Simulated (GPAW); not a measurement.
# WSi2N4 monolayer: dipole along the normal against field, fitted and tested on a withheld row

System: WSi2N4 monolayer, 4 N, 2 Si and 1 W in the cell. Cell as run: a = 2.879, b = 2.879, c = 23.151 Å, angles 90.0, 90.0, 120.0°, 7 atoms. From the study “Screening of a field by WSi2N4 monolayer”.

Method: GPAW, PAW setups; layer in a repeated cell with vacuum, relaxation of atoms and in-plane cell; induced dipole against applied field (GPAW 26.7.0). Settings shared by all rows: cutoff 500 eV. The levels nearest the Fermi level on the mesh lie 2.45 eV apart, so the slab is gapped there: the smearing puts the Fermi level inside the gap, and from either face the ionisation energy is the work function plus 1.1 eV. Both are Kohn-Sham levels on the mesh, and semilocal gaps are too small, so the affinity tends to come out too large and the ionisation energy too small. The layer's cell and atoms come from the relaxation; spin-orbit coupling and temperature are left out.

The table, with one value held back:

| field (V/Å) | dipole along the normal (e·Å) |
| --- | --- |
| -0.2 | -0.0630 |
| -0.1 | -0.0315 |
| -0.05 | -0.0157 |
| 0 | ? |
| 0.05 | 0.0157 |
| 0.1 | 0.0315 |
| 0.2 | 0.0629 |
| 0.3 | 0.0944 |

**Question.** What dipole along the normal should the row at field = 0 V/Å hold? Fit a suitable law to the other rows.

**Law.** In a weak field the induced dipole is proportional to the field, so the points should lie on a straight line whose intercept is the permanent dipole. In symbols, p = c0 + c1 F, with dipole along the normal in e·Å.

**Fit.** Least squares on 7 rows: the means are 0.0428571 for F and 0.0134714 for the value; the sums about the means are Sxx = 0.182143 and Sxy = 0.0573286. So c1 = Sxy/Sxx = 0.314745 and c0 = 0.0134714 − c1 × 0.0428571 = -1.7647e-5.

| field (V/Å) | computed | fit | computed − fit |
| --- | --- | --- | --- |
| -0.2 | -0.0630 | -0.06297 | -0.00003 |
| -0.1 | -0.0315 | -0.03149 | -0.00001 |
| -0.05 | -0.0157 | -0.01575 | 0.00005 |
| 0.05 | 0.0157 | 0.01572 | -0.00002 |
| 0.1 | 0.0315 | 0.03146 | 0.00004 |
| 0.2 | 0.0629 | 0.06293 | -0.00003 |
| 0.3 | 0.0944 | 0.09441 | -0.00001 |

The slope, 0.315 e Å²/V, is the response of the cell; times 14.40 eV Å it is a polarisability volume α of 4.53 Å³. Over the cell's area of 7.18 Å², 4πα/A = 7.93 Å, which in a slab model is d (1 − 1/ε).

**Prediction.** At field = 0 V/Å the law predicts -0.00002 e·Å. The computed value is 0.0001 e·Å, 0.00012 above the prediction. The row lies between fitted rows, so this is an interpolation. The miss is 3.6 times the rms residual of the fit, 0.00003.

Measured cost of this study's runs, whether or not they are used above (GPAW, whole script, PBE, Si2WN4, 7 atoms, k-mesh 12×12, cutoff 500 eV): 8 runs, 53 s to 3 min each, on 1 thread of Arm Neoverse V2, shared host.

[Hosts, paths, dates, database ids (printed as entryN), source tags and the programs' standing remarks are cut or masked in the printed files.]
